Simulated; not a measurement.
# A frame of liquid Al2O3 from 3000 K (130 atoms): geometry optimisation, part 2 of 2

Aim: bring a frame of liquid Al2O3 from 3000 K (130 atoms) to a nearby minimum of the energy and see what moves.

Kohn-Sham DFT, PBE, PAW (set soft_2), plane waves.

The cell: 52 Al and 78 O. The starting topology of bonds comes from the classical model. Sampling is at Γ alone, for a cell whose shortest periodic width is 12 Å.

So far, density (g/cm³): step 4 (distances and neighbours after relaxation) 2.78.

**5. Single point at the relaxed geometry (continued)**

Valence density in the bc plane at fractional x = 0.313, with atoms of Al and O within 0.2 Å of it. It is the smooth field of the valence electrons, not physical close to the nuclei.

Values in e/Å³, 13 rows by 16 columns, each cell a mean:
```
0.0 0.0 0.0 0.0 0.0 0.0 0.0 0.1 0.2 0.1 0.1 0.6 1.3 0.3 0.0 0.0
0.0 0.0 0.0 0.0 0.0 0.0 0.0 0.1 0.2 0.2 0.1 0.3 0.5 0.2 0.1 0.0
0.0 0.0 0.1 0.2 0.0 0.0 0.0 0.0 0.1 0.5 0.6 0.2 0.2 1.0 1.1 0.1
0.0 0.1 1.7 3.7 0.5 0.0 0.0 0.0 0.2 3.1 4.0 0.5 0.3 3.2 3.3 0.3
0.1 0.1 1.1 2.4 0.4 0.2 0.5 0.3 0.2 0.7 0.9 0.2 0.2 0.4 0.4 0.1
0.1 0.1 0.1 0.1 0.1 0.4 1.8 0.7 0.1 0.1 0.1 0.2 1.6 2.4 0.4 0.1
1.4 0.9 0.1 0.1 0.1 0.2 0.4 0.2 0.1 0.1 0.1 0.2 2.1 3.3 0.5 0.2
3.5 2.5 0.2 0.0 0.1 0.2 0.2 0.6 1.7 0.6 0.1 0.1 0.2 0.2 0.1 0.3
0.3 0.2 0.0 0.0 0.5 1.4 0.5 0.8 2.3 0.6 0.1 0.3 0.3 0.1 0.0 0.1
0.0 0.0 0.0 0.0 0.3 0.7 0.3 0.1 0.2 0.2 0.1 0.2 0.3 0.1 0.0 0.0
0.1 0.4 0.3 0.1 0.0 0.1 0.2 0.1 0.2 0.7 0.9 0.3 0.1 0.2 0.1 0.1
0.2 0.8 0.6 0.1 0.0 0.1 0.2 0.1 0.1 0.3 0.5 0.2 0.1 0.1 0.1 0.1
0.0 0.1 0.1 0.1 0.0 0.0 0.0 0.0 0.0 0.0 0.1 0.1 0.2 0.1 0.0 0.0
```
Columns run along b (11.7 Å), rows up along c (11.7 Å). Atoms in or near the plane, at fractional coordinates: Al at (0.46, 0.23), Al at (0.38, 0.45), Al at (0.96, 0.56), Al at (0.64, 0.87), Al at (0.68, 0.43), O at (0.87, 0.74), O at (0.62, 0.72), O at (0.20, 0.69), O at (0.82, 0.52), O at (0.05, 0.43).

Mean Löwdin charges: Al +1.36, O -0.84 e (they miss 0.86 % of the electrons, so they add up to more than the cell's charge). The largest share in the top eV of filled states is O p (97 % of the projected weight), and in the lowest eV of empty states Al s (62 % of the projected weight).

A closer look about O68, which has 4 bonded neighbours where the commonest count for O is 3: 8 atoms, nearest first, numbered in the order of the input, with positions taken from that point.

| atom | x | y | z | distance (Å) | bonds | Löwdin charge (e) |
| --- | --- | --- | --- | --- | --- | --- |
| O68 | 0.00 | 0.00 | 0.00 | 0.00 | 4 | -0.79 |
| Al34 | 0.50 | 0.67 | -1.60 | 1.81 | 4 | 1.36 |
| Al42 | 0.70 | -1.65 | 0.59 | 1.89 | 4 | 1.36 |
| Al9 | -1.73 | 0.57 | 0.51 | 1.89 | 5 | 1.29 |
| Al30 | 0.27 | 1.61 | 1.74 | 2.38 | 5 | 1.34 |
| O127 | -1.10 | 0.46 | 2.27 | 2.56 | 3 | -0.82 |
| O65 | -0.70 | 2.45 | 0.47 | 2.59 | 3 | -0.82 |
| O101 | -0.25 | -0.60 | -2.57 | 2.66 | 3 | -0.84 |

The column of bonds counts only the pairs O-Al within 2.49 Å; other neighbours, such as metal atoms beside each other in a compound, aren't counted, and periodic images can show an atom twice.

**6. A changed input**

The input is spoilt on purpose; the run shows how that looks.

The cell differs from the one that the last finished run ended in (a 11.656 → 6.168 Å, b 11.656 → 6.168 Å, c 11.656 → 6.168 Å).

Contents of input.yaml:

```yaml
crystal:
  lattice:
    - [6.16787544, 0.0, 0.0]
    - [0.0, 6.16787544, 0.0]
    - [0.0, 0.0, 6.16787544]
  atoms:
    [... the 130 atom lines of step 2 ...]
kpoints:
  mp_grid: { grid: [1, 1, 1] }
hamiltonian:
  xc: pbe
scf:
  occupations: { method: fermi_dirac, width: 0.05 }
  max_iter: 60
output:
  forces: true
```

Started as:

```
$ dft run input.yaml --threads 4 --pin off --max-ram 8192MiB --backend cpu --events-out ev --progress --plain --runs-dir out
```

The job ended after 44 s (4 threads of Intel Xeon Platinum 8488C (Sapphire Rapids), shared host; peak memory 0.72 GiB).

Residual by cycle:

cycle, log10 residual and a bar from the least value:
```
        1        5.5 ##############################
        4        4.6 ############################
        6        3.4 #########################
        9        2.1 ######################
       12        0.9 ###################
       14        0.9 ###################
       17        0.1 #################
       19       -1.3 #############
       22       -3.3 ########
       25       -4.5 ######
       27       -5.4 ###
       30       -6.8
```

After 30 cycles the residual stands at 1.8e-7, still falling.

The program's message: “Error: refused after 30 iterations: one_centre_occupation = 8.89e0 (threshold 2.00e0); read on the Al atom at site 36 (counted from 0), in its partial waves of l = 2. The loop had accepted its state. …”

The fault in the input: a lattice far too small (crystal.lattice). The fix is to restore the lattice.

**7. Other settings**

This functional strengthens the gradient correction of exchange, which tends to weaken binding against PBE. Changed here: hamiltonian.pseudopotentials.kind = "nc", hamiltonian.xc = "revpbe", scf.mixing.algorithm = "anderson" and scf.mixing.beta = 0.05.

This step: Kohn-Sham DFT, revPBE, norm-conserving pseudopotentials, plane waves.

Contents of input.yaml:

```yaml
crystal:
  lattice:
    - [11.6556, 0.0, 0.0]
    - [0.0, 11.6556, 0.0]
    - [0.0, 0.0, 11.6556]
  atoms:
    [... the 130 atom lines of step 2 ...]
kpoints:
  mp_grid: { grid: [1, 1, 1] }
hamiltonian:
  xc: revpbe
  pseudopotentials: { kind: nc }
scf:
  occupations: { method: fermi_dirac, width: 0.05 }
  mixing: { algorithm: anderson, beta: 0.05 }
output:
  forces: true
  stress: true
  populations: true
  dos:
    method: { smearing: { sigma: 0.15 } }
    de: 0.1
    projected: { site_lists: { Al: [Al], O: [O] } }
  eigenvalues: true
```

Run time: 3.1 min. Hardware: 4 threads; peak memory 7.1 GiB; 12 min of CPU time.

The program notes that it cut back its work space to fit the memory limit.

Geometry and reference: those of the single point at the start.

Forces differ from those of the single point at the start by 50 meV/Å r.m.s., 1.7 % of their size; the pressure by +2.1 GPa and the gap by +0.011 eV. It took 8.7 times the reference's time (shared host, so rough).

**8. Outcome**

| Quantity | Value |
| --- | --- |
| energy change in the relaxation | -508.8 meV/atom |
| r.m.s. displacement | 0.735 Å |
| largest displacement | 1.576 Å |
| free energy per atom | -556.7696 eV/atom |
| pressure | -2.004 GPa |
| r.m.s. force component | 0.00693 eV/Å |
| gap (highest filled to lowest empty level) | 2.865 eV |
| wall time of the 5 DFT runs | 8.7 min |

What this shows: Relaxation lowers the energy by 509 meV/atom and moves atoms by 0.73 Å r.m.s.; the r.m.s. force component goes from 2.9 to 0.0069 eV/Å, the pressure goes from 7.7 to -2.0 GPa, and the gap from 0.310 to 2.86 eV. By the final cutoffs 17 of 220 bonded pairs parted and 26 joined. From the first step to the last the energy fell by 66.141 eV, and the largest move was 1.58 Å (Al22). The O-Al bonds go from 1.869 Å (spread 0.226) to 1.844 Å (spread 0.097), and their number from 220 to 229. Counting bonds as in the table, 62 % of Al atoms have 4 and 78 % of O atoms have 3 bonded neighbours. 14 % of the oxygens bridge two formers (Al) and 0 % are non-bridging; 78 % join three; 8 % join four. The highest filled and lowest empty levels differ by 2.86 eV (at Γ alone); a semilocal functional tends to put such gaps too low. In a disordered cell it changes from sample to sample and from frame to frame.

What to keep in mind: The starting topology of bonds comes from the classical model; in DFT 17 of its 220 bonded pairs passed out of the cutoffs and 26 came within them. The stress is far from hydrostatic: its diagonal is 1.0, -4.3, -2.8 GPa, compression counted positive. The pressure of -2.0 GPa shows the cell to be stretched for this functional.

[Logs are printed without paths, hosts, clocks, repeated set-up lines and the standing remarks that a program may print on its own settings, such as how far it seeks lower states.]

[Hosts, paths, dates, database ids (printed as entryN), source tags and the programs' standing remarks are cut or masked in the printed files.]
